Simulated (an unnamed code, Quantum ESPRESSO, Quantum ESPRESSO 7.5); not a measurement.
# 1T-HfO2, 1 layer against a metal electrode

Aim: potential against charge for 1T-HfO2, 1 layer facing a metal electrode, and the capacitance that follows.

Program: Quantum ESPRESSO 7.5. Level of theory: plane-wave DFT, PBE, GBRV ultrasoft pseudopotentials (geometry by the unnamed code with PAW datasets; geometry under PBE). Results are calculated unless marked as measured.

### 1. The starting structure

The cell holds 3 atoms: 2 O and 1 Hf. Cell: a = 3.240 Å, b = 3.240 Å, c = 18.519 Å, α = 90.0°, β = 90.0°, γ = 120.0°. It derives from HfO2. Vacuum lies along c.

This sheet is a model structure: its symmetry is held, and its stability is not tested here.

### 2. Relaxation with the unnamed code

A relaxation in the unnamed code fixes the structure of this slab for the runs on it.

Contents of input.yaml:

```yaml
crystal:
  lattice:
    - [3.24, 0.0, 0.0]
    - [-1.62, 2.8059223083, 0.0]
    - [0.0, 0.0, 18.5185908759]
  atoms:
    - { symbol: O, position: [0.6666666667, 0.3333333333, 0.4319983121] }
    - { symbol: Hf, position: [0.0, 0.0, 0.5] }
    - { symbol: O, position: [0.3333333333, 0.6666666667, 0.5680016879] }
kpoints:
  mp_grid: { grid: [12, 12, 1] }
hamiltonian:
  xc: pbe
scf:
  occupations: { method: fermi_dirac, width: 0.05 }
  convergence: { dr2_threshold: 1.0e-08 }
efield:
  axis: 3
  dipole_correction: true
  ramp_position: 0.97
  ramp_width: 0.04
relax:
  f_tol: 0.01
  cell: { fix: [c, alpha, beta] }
output:
  write_potential: true
  write_density: true
  volumetric_format: npy
```

Started as:

```sh
> dft run input.yaml --threads 4 --pin off --max-ram 8192MiB --backend cpu --events-out ev --progress --plain --runs-dir out
```

Numbers of over 12 decimals in the logs are rounded to 6 here.

The program printed:

```text
Warning: relax.cell: scf.convergence.dr2_threshold = 1e-8 eV is looser than the 3e-10 eV advised for a relaxation that steers and ends on the stress (1e-10 eV for each atom of the cell: 3). What an SCF threshold leaves in a stress goes as its square root, and in the free energy as the threshold itself, and one threshold admits the most on a small cell: [figures from the program's tests cut] Set scf.convergence.dr2_threshold to 3e-10 eV or tighter. The threshold is an SCF's pass mark: one that does not reach it within its budget of iterations ends unconverged, or closes short of it on a stop that the run arms, and scf.convergence.dr2_threshold's page says what that costs each kind of run
Engine: dft, aarch64-unknown-linux-gnu
Pseudopotentials: kind: paw
Pseudopotential: O, paw, valence charge 6, recommended cutoff 420 eV (normal), O.paw
Pseudopotential: Hf, paw, valence charge 26, recommended cutoff 420 eV (normal), Hf.paw
Functional definition: PBE
  parameter kappa = 0.804
  parameter beta = 0.066725
  exchange = pbe_x(kappa = kappa, mu = beta*pi^2/3)
  correlation = pbe_c(beta = beta)
Crystal: 3 atoms, lattice volume = 168.356 Å³
Basis set: ecut = 420 eV, 3337 PW (Γ), exchange–correlation on 48×48×250 points (8 copies of the dense FFT grid, shifted against one another)
Bands: 23, of which v1, the nominal top of the filled ones, is band 19 counted from 1 (18 counted from 0)
Symmetry: 6 space group operations
k-points: 19 of 144 (time reversal used)
Non-local potential: O, projectors of the file, l = 0: 2, l = 1: 2, l = 2: 1
Non-local potential: Hf, projectors of the file, l = 0: 3, l = 1: 2, l = 2: 2, l = 3: 3
PAW form: soft (Blöchl's): semilocal exchange-correlation on the pseudo side does not see the compensation charge
PAW one-centre angular grid: O, 110 points (default); XC on 64 Gauss nodes
PAW one-centre angular grid: Hf, 590 points (default); XC on 64 Gauss nodes
Initial density: superposition of atomic densities (neutral atoms: chi_scale 0, normalization atom), corrected by the library's trained network
Initial wavefunctions: pseudopotential atomic-orbital guess
Functional: x = pbe(κ = 0.804, μ = 0.219515), c = pbe(β = 0.066725)
SCF iter   1: F=—  HF=-16859.761532 eV  |F-HF|=—  |Δ(HF+E_count)|=         —  Δρ=2.44e-3  dr2=1.32e-2  ethr=1.77e-3  p=0.000 e·Å  D=2.41e-5 V/Å  ΔV_dip=-0.00 eV  dr2_dipole=6.56e-9  V_vac-E_F(+/−)=7.03/7.03 eV  ⟨swp⟩=6.9  Hψ=2176  notcnv=0
efield: sawtooth ramp at fractional position 0.9700 (set: `efield.ramp_position`, or a place that a band, a saddle search or an elastic batch's reference lends), width 0.0400; the density the first Hamiltonian is built on has a dipole p = 0.000 e·Å; the dipole correction subtracts the counter field D = 2.41e-5 V/Å, which shifts the + side's vacuum level by -0.00 eV against the − side's; the planar-averaged density in the ramp window peaks in size at 5.7e-6 e/Å³
preconditioner: auto → none  [insulator: Δε(μ)=3.186 eV  Ē_g=17.059 eV  σ=0.050 eV  W_gap=1.00  n_scr=12 (ndim 8)  ℏωp=17.2 eV  f_vac=0.731  D(μ)=0.00/eV (n_scr^D=0)  ε∞_Penn≈2.0]
SCF iter   2: F=—  HF=-16859.764057 eV  |F-HF|=—  |Δ(HF+E_count)|=   2.53e-3  Δρ=3.00e-3  dr2=1.71e-2  ethr=3.46e-5  p=-0.000 e·Å  D=-3.53e-5 V/Å  ΔV_dip=0.00 eV  dr2_dipole=4.02e-8  V_vac-E_F(+/−)=7.07/7.07 eV  ⟨swp⟩=2.6  Hψ=1055  notcnv=0
SCF iter   3: F=—  HF=-16859.760974 eV  |F-HF|=—  |Δ(HF+E_count)|=   3.08e-3  Δρ=6.23e-4  dr2=6.24e-4  ethr=3.46e-5  p=0.000 e·Å  D=3.65e-5 V/Å  ΔV_dip=-0.00 eV  dr2_dipole=3.13e-8  V_vac-E_F(+/−)=7.10/7.10 eV  ⟨swp⟩=2.0  Hψ=771  notcnv=0
SCF iter   4: F=—  HF=-16859.761368 eV  |F-HF|=—  |Δ(HF+E_count)|=   3.95e-4  Δρ=1.18e-4  dr2=1.83e-5  ethr=1.64e-6  p=-0.000 e·Å  D=-1.38e-4 V/Å  ΔV_dip=0.00 eV  dr2_dipole=5.83e-7  V_vac-E_F(+/−)=7.15/7.15 eV  ⟨swp⟩=2.9  Hψ=817  notcnv=0
SCF iter   5: F=—  HF=-16859.761456 eV  |F-HF|=—  |Δ(HF+E_count)|=   8.75e-5  Δρ=1.30e-4  dr2=5.55e-5  ethr=4.82e-8  p=0.000 e·Å  D=5.08e-4 V/Å  ΔV_dip=-0.01 eV  dr2_dipole=7.54e-6  V_vac-E_F(+/−)=7.16/7.17 eV  ⟨swp⟩=3.0  Hψ=867  notcnv=0
SCF iter   6: F=—  HF=-16859.761459 eV  |F-HF|=—  |Δ(HF+E_count)|=   2.82e-6  Δρ=1.07e-4  dr2=3.88e-5  ethr=4.82e-8  p=-0.000 e·Å  D=-4.29e-4 V/Å  ΔV_dip=0.01 eV  dr2_dipole=5.34e-6  V_vac-E_F(+/−)=7.17/7.16 eV  ⟨swp⟩=2.7  Hψ=754  notcnv=0
SCF iter   7: F=—  HF=-16859.761453 eV  |F-HF|=—  |Δ(HF+E_count)|=   5.91e-6  Δρ=4.80e-5  dr2=7.74e-6  ethr=4.82e-8  p=-0.000 e·Å  D=-1.90e-4 V/Å  ΔV_dip=0.00 eV  dr2_dipole=1.06e-6  V_vac-E_F(+/−)=7.17/7.16 eV  ⟨swp⟩=2.0  Hψ=482  notcnv=0
SCF iter   8: F=—  HF=-16859.761335 eV  |F-HF|=—  |Δ(HF+E_count)|=   1.18e-4  Δρ=1.11e-5  dr2=4.05e-7  ethr=2.04e-8  p=-0.000 e·Å  D=-4.10e-5 V/Å  ΔV_dip=0.00 eV  dr2_dipole=5.38e-8  V_vac-E_F(+/−)=7.17/7.16 eV  ⟨swp⟩=2.0  Hψ=479  notcnv=0
SCF iter   9: F=-16859.761335 eV  HF=-16859.761335 eV  |F-HF|=2.88e-9  |Δ(HF+E_count)|=   1.91e-8  Δρ=7.99e-7  dr2=2.38e-9  ethr=2.63e-11  p=-0.000 e·Å  D=-5.78e-6 V/Å  ΔV_dip=0.00 eV  dr2_dipole=3.92e-10  V_vac-E_F(+/−)=7.17/7.17 eV  ⟨swp⟩=9.2  Hψ=3736  notcnv=0
SCF 1 converged in 9 iterations: F = -16859.761335 eV  dr2 = 2.38e-9
  greatest PAW one-centre occupation: 0.999 electrons in one spin orbital (limit 2), on the Hf atom at site 1 (counted from 0), in its partial waves of l = 0
relax step   1: F+E_penalty+E_count = -16859.76133525 eV  Δ(F+E_penalty+E_count) = +0.000e0 eV  max|allowed force component| = 4.042e0 eV/Å  Δτ_max = 0.0000 Å  P = -5.734 GPa  Ω = 168.356 Å³  fix = [c, alpha, beta]  reactions: c -9.687 GPa  (9 SCF iters, accepted)
Crystal: 3 atoms, lattice volume = 167.775 Å³
Initial density: handed on by an earlier stage of this run
Initial wavefunctions: those handed on with the density
iter 1 solved again at ethr=1.31e-3 eV; its pass at ethr=3.10e-3 eV (dr2=4.96e-1 eV) is discarded
SCF iter   1: F=—  HF=-16861.064102 eV  |F-HF|=—  |Δ(HF+E_count)|=         —  Δρ=1.63e-2  dr2=4.99e-1  ethr=1.31e-3  p=-0.000 e·Å  D=-5.11e-7 V/Å  ΔV_dip=0.00 eV  dr2_dipole=1.51e-9  V_vac-E_F(+/−)=7.12/7.12 eV  ⟨swp⟩=1.2  Hψ=2723  notcnv=0
efield: sawtooth ramp at fractional position 0.9700 (set: `efield.ramp_position`, or a place that a band, a saddle search or an elastic batch's reference lends), width 0.0400; the density the first Hamiltonian is built on has a dipole p = -0.000 e·Å; the dipole correction subtracts the counter field D = -5.11e-7 V/Å, which shifts the + side's vacuum level by +0.00 eV against the − side's; the planar-averaged density in the ramp window peaks in size at 2.5e-6 e/Å³
[...]
SCF iter   7: F=—  HF=-16860.985178 eV  |F-HF|=—  |Δ(HF+E_count)|=   1.14e-4  Δρ=2.73e-5  dr2=2.10e-6  ethr=3.51e-9  p=0.000 e·Å  D=1.05e-4 V/Å  ΔV_dip=-0.00 eV  dr2_dipole=1.61e-7  V_vac-E_F(+/−)=5.32/5.32 eV  ⟨swp⟩=3.0  Hψ=832  notcnv=0
SCF iter   8: F=—  HF=-16860.985177 eV  |F-HF|=—  |Δ(HF+E_count)|=   3.90e-7  Δρ=1.07e-5  dr2=3.10e-7  ethr=3.51e-9  p=-0.000 e·Å  D=-1.55e-5 V/Å  ΔV_dip=0.00 eV  dr2_dipole=2.06e-9  V_vac-E_F(+/−)=5.32/5.32 eV  ⟨swp⟩=2.0  Hψ=534  notcnv=0
SCF iter   9: F=-16860.985177 eV  HF=-16860.985177 eV  |F-HF|=6.95e-10  |Δ(HF+E_count)|=   1.18e-7  Δρ=1.12e-6  dr2=2.06e-9  ethr=2.63e-11  p=-0.000 e·Å  D=-2.00e-6 V/Å  ΔV_dip=0.00 eV  dr2_dipole=1.57e-13  V_vac-E_F(+/−)=5.32/5.32 eV  ⟨swp⟩=8.7  Hψ=3762  notcnv=0
SCF 3 converged in 9 iterations: F = -16860.985177 eV  dr2 = 2.06e-9
relax step   3: F+E_penalty+E_count = -16860.98517703 eV  Δ(F+E_penalty+E_count) = -1.178e-1 eV  max|allowed force component| = 3.618e-1 eV/Å  Δτ_max = 0.1070 Å  P = +0.977 GPa  Ω = 167.775 Å³  energy of the carried Pulay correction = +5.985e-4 eV  fix = [c, alpha, beta]  reactions: c +0.663 GPa  (9 SCF iters, accepted)
[...]
relax step   4: F+E_penalty+E_count = -16860.99344976 eV  Δ(F+E_penalty+E_count) = -8.273e-3 eV  max|allowed force component| = 2.873e-2 eV/Å  Δτ_max = 0.0125 Å  P = -0.139 GPa  Ω = 169.960 Å³  energy of the carried Pulay correction = -1.642e-3 eV  fix = [c, alpha, beta]  reactions: c -0.066 GPa  (8 SCF iters, accepted)
[...]
relax step   5: F+E_penalty+E_count = -16860.99408054 eV  Δ(F+E_penalty+E_count) = -6.308e-4 eV  max|allowed force component| = 1.685e-3 eV/Å  Δτ_max = 0.0002 Å  P = -0.007 GPa  Ω = 169.557 Å³  energy of the carried Pulay correction = -1.231e-3 eV  fix = [c, alpha, beta]  reactions: c -0.013 GPa  (7 SCF iters, accepted)
Initial wavefunctions: pseudopotential atomic-orbital guess (no wavefunctions were taken with the density)
iter 1 solved again at ethr=3.79e-7 eV; its pass at ethr=3.10e-3 eV (dr2=1.44e-4 eV) is discarded
SCF iter   1: F=—  HF=-16860.995340 eV  |F-HF|=—  |Δ(HF+E_count)|=         —  Δρ=4.26e-5  dr2=2.99e-7  ethr=3.79e-7  p=-0.000 e·Å  D=-3.17e-6 V/Å  ΔV_dip=0.00 eV  dr2_dipole=5.24e-11  V_vac-E_F(+/−)=5.40/5.40 eV  ⟨swp⟩=4.0  Hψ=3532  notcnv=0
efield: sawtooth ramp at fractional position 0.9700 (set: `efield.ramp_position`, or a place that a band, a saddle search or an elastic batch's reference lends), width 0.0400; the density the first Hamiltonian is built on has a dipole p = -0.000 e·Å; the dipole correction subtracts the counter field D = -3.17e-6 V/Å, which shifts the + side's vacuum level by +0.00 eV against the − side's; the planar-averaged density in the ramp window peaks in size at 7.3e-7 e/Å³
preconditioner: auto → none  [insulator: Δε(μ)=4.833 eV  Ē_g=17.665 eV  σ=0.050 eV  W_gap=1.00  n_scr=12 (ndim 8)  ℏωp=17.1 eV  f_vac=0.752  D(μ)=0.00/eV (n_scr^D=0)  ε∞_Penn≈1.9]
SCF iter   2: F=—  HF=-16860.995352 eV  |F-HF|=—  |Δ(HF+E_count)|=   1.14e-5  Δρ=2.13e-5  dr2=1.63e-7  ethr=7.88e-10  p=0.000 e·Å  D=2.11e-6 V/Å  ΔV_dip=-0.00 eV  dr2_dipole=1.70e-10  V_vac-E_F(+/−)=5.40/5.40 eV  ⟨swp⟩=3.0  Hψ=992  notcnv=0
SCF iter   3: F=—  HF=-16860.995409 eV  |F-HF|=—  |Δ(HF+E_count)|=   5.67e-5  Δρ=1.19e-5  dr2=7.81e-8  ethr=4.29e-10  p=-0.000 e·Å  D=-7.82e-6 V/Å  ΔV_dip=0.00 eV  dr2_dipole=6.32e-10  V_vac-E_F(+/−)=5.40/5.40 eV  ⟨swp⟩=2.9  Hψ=970  notcnv=0
SCF iter   4: F=-16860.995440 eV  HF=-16860.995437 eV  |F-HF|=3.55e-6  |Δ(HF+E_count)|=   2.84e-5  Δρ=2.81e-6  dr2=9.16e-9  ethr=2.63e-11  p=0.000 e·Å  D=5.78e-6 V/Å  ΔV_dip=-0.00 eV  dr2_dipole=6.98e-10  V_vac-E_F(+/−)=5.40/5.40 eV  ⟨swp⟩=11.7  Hψ=3910  notcnv=0
SCF 6 converged in 4 iterations: F = -16860.995440 eV  dr2 = 9.16e-9
relax step   6: F+E_penalty+E_count = -16860.99544042 eV  Δ(F+E_penalty+E_count) = -1.360e-3 eV  max|allowed force component| = 1.526e-3 eV/Å  Δτ_max = 0.0000 Å  P = +0.010 GPa  Ω = 169.557 Å³  fix = [c, alpha, beta]  reactions: c -0.003 GPa  stress off target by 1.71e-2 GPa on what of the cell is left free  SCF on the basis re-selected at this cell (its energy is not comparable with the rows above)  (4 SCF iters)
basis re-selected at this cell: Δ(F+E_penalty+E_count) = -1.360e-3 eV, ΔP = +0.018 GPa vs the last step (what re-selecting the basis moved, of the pressure what is left beyond the Pulay correction that the steps carried, after the strain that the cell walked since its last selection, with what the two solves' SCF thresholds leave and, on support functions, any second-order correction that the steps lacked; it is no m [...]
WARN: The output density's exchange-correlation potential varies sharply where the density is thin. Do not read a vacuum level from v_tot or v_xc, or from such a field of the output density. On a cell that repeats whose density bears no net charge and no dipole along the vacuum's axis use v_es (v_loc + v_h of the components); under efield.dipole_correction with no amplitude use v_es + v_field, which holds any externa [...]
SCF converged after 4 iterations
Free energy (F): -16860.995440 eV
Harris-Foulkes:  -16860.995437 eV  (|F-HF|=3.55e-6)
Internal energy: -16860.995440 eV  (E = F + TS)
E sigma→0 (E₀):  -16860.995440 eV
Fermi energy:    -0.993133 eV
Dipole field:    D = -0.000033 V/Å  (p = -0.000031 e·Å, saw-weighted, corrected)
Work function:   Φ+ = 5.4033 eV   Φ− = 5.4027 eV
Levels:          The Fermi level and band energies are counted from a zero that moves with the ramp; work functions are not
--- Per-component energies (eV) ---
  E_band       = -649.526179
  E_kinetic    = 769.715175
  E_local      = -38788.804457  (includes V_loc(G=0)·N_el)
  E_nonlocal   = -1147.121597
  E_hartree    = 18808.310386
  E_xc         = -446.950876
  E_vxc        = -453.558398  (∫ρ·V_xc dr)
  E_paw        = -7243.174024  (= ΣΔE_a)
  E_vpaw       = 1353.615134  (= ΣTr[D̂ρ^β])
  E_aug_tail   = 0.004923  (compensation charges beyond the density's cutoff)
  E_efield     = 0.000000  (sawtooth field / dipole correction)
  E_vefield    = 0.000231  (∫n·V_field dr)
  E_ewald      = 11187.025030
  E_smearing   = -0.000000  (= −TS)
  E_closure    = 0.000000  (closes the sum)
  Σ components = -16860.995440   (vs F -16860.995440, Δ=0.00e0)
--- Forces (eV/Å), atoms counted from 1 ---
  atom   1  O      0.00000000     0.00000000     0.00153779
  atom   2  Hf    -0.00000000    -0.00000000    -0.00004490
  atom   3  O      0.00000000    -0.00000000    -0.00145705
  max |Σ_I F_I| component: 3.58e-5 eV/Å
--- Stress (GPa, compression-positive) ---
        0.017092       0.000000       0.000000
        0.000000       0.017092       0.000000
        0.000000       0.000000      -0.003204
  P = ⅓ Tr σ = 0.0103 GPa (0.103 kbar)
--- Band table (eV; the first three rows and the last of 19) ---
  k-point 0: bands = [... 15 lower, -6.6358, -4.0188, -3.6438, -3.6438, 1.6979, 1.6979, 2.0433, 3.8776]
  k-point 1: bands = [... 15 lower, -6.5558, -3.9942, -3.8636, -3.7455, 1.6894, 1.8618, 2.2568, 3.9414]
  k-point 2: bands = [... 15 lower, -6.3546, -4.5984, -3.9874, -3.6750, 1.6320, 2.2792, 2.6887, 4.0832]
  k-point 18: bands = [... 15 lower, -6.2748, -4.5132, -4.5131, -4.0886, 1.6170, 2.9558, 2.9558, 6.5367]
--- Relaxed structure (5 steps of the walk, 5 accepted, 1 SCFs on fresh bases) ---
  F+E_penalty+E_count = -16860.99544042 eV   max|allowed force component| = 1.526e-3 eV/Å   (the final SCF, on the basis selected at the relaxed cell)
  cell:  # Å, volume = 169.5569 Å³
    - [3.251535, 4.268704628850206e-19, 0]
    - [-1.625767, 2.815912, 0]
    - [0, 0, 18.5185908759]
  atoms:
    - { symbol: O, position: [0.666667, 0.333333, 0.447615] }
    - { symbol: Hf, position: [0, 0, 0.500000] }
    - { symbol: O, position: [0.333333, 0.666667, 0.552385] }
```

The job ended after 18 s (4 threads of Arm Neoverse N1, shared host; peak memory 0.46 GiB).

Relaxation path:

| step | energy less that of the first step (eV) | largest force component (eV/Å) | pressure (GPa) | volume (Å³) |
| --- | --- | --- | --- | --- |
| 1 | 0.0000 | 4.0416 | -5.73 | 168.36 |
| 2 | -1.1060 | 1.4250 | -1.81 | 167.78 |
| 3 | -1.2238 | 0.3618 | 0.98 | 167.78 |
| 4 | -1.2321 | 0.0287 | -0.14 | 169.96 |
| 5 | -1.2327 | 0.0017 | -0.01 | 169.56 |
| 6* | -1.2341 | 0.0015 | 0.01 | 169.56 |

Relaxation steps marked * repeat the geometry before them on a plane-wave basis chosen anew for their cell, so energy and pressure can jump there.

Forces are held to the 6 operations that the run works with; a distortion that breaks them can't arise in this run.

| cell as run | before | after | change |
| --- | --- | --- | --- |
| a (Å) | 3.240 | 3.252 | +0.4 % |
| b (Å) | 3.240 | 3.252 | +0.4 % |

The atoms that moved most (Å, along periodic axes as changes of fractional coordinates times the final cell, across vacuum about the mean position):

| atom | dx | dy | dz | length |
| --- | --- | --- | --- | --- |
| O1 | 0.000 | 0.000 | 0.289 | 0.289 |
| O3 | 0.000 | 0.000 | -0.289 | 0.289 |

Final coordinates:

```cif
data_structure
_symmetry_space_group_name_H-M 'P 1'
_symmetry_Int_Tables_number 1
_cell_length_a 3.2515
_cell_length_b 3.2515
_cell_length_c 18.5186
_cell_angle_alpha 90.000
_cell_angle_beta 90.000
_cell_angle_gamma 120.000
_cell_volume 169.56
loop_
_atom_site_label
_atom_site_type_symbol
_atom_site_fract_x
_atom_site_fract_y
_atom_site_fract_z
_atom_site_occupancy
O1 O 0.66667 0.33333 0.44762 1
Hf2 Hf 0.00000 0.00000 0.50000 1
O3 O 0.33333 0.66667 0.55238 1
```

Numbers from this step:

- free energy: -16860.9954 eV
- Fermi energy: -0.9931 eV
- gap by band count: 4.833 eV
- symmetry operations: 6
- dipole along the normal: -3.07e-5 e·Å
- vacuum level at the upper face over a Fermi level inside the gap: 5.403 eV
- vacuum level at the lower face over a Fermi level inside the gap: 5.403 eV

(Continued in part 2 of 5.)

[Logs are printed without paths, hosts, clocks, repeated set-up lines and the standing remarks that a program may print on its own settings, such as how far it seeks lower states.]

[Hosts, paths, dates, database ids (printed as entryN), source tags and the programs' standing remarks are cut or masked in the printed files.]

[Maps of the electrostatic potential energy from the unnamed code leave out the sawtooth potential of an applied field or a dipole correction, so their vacuum need not be flat; planar profiles and work functions include it.]
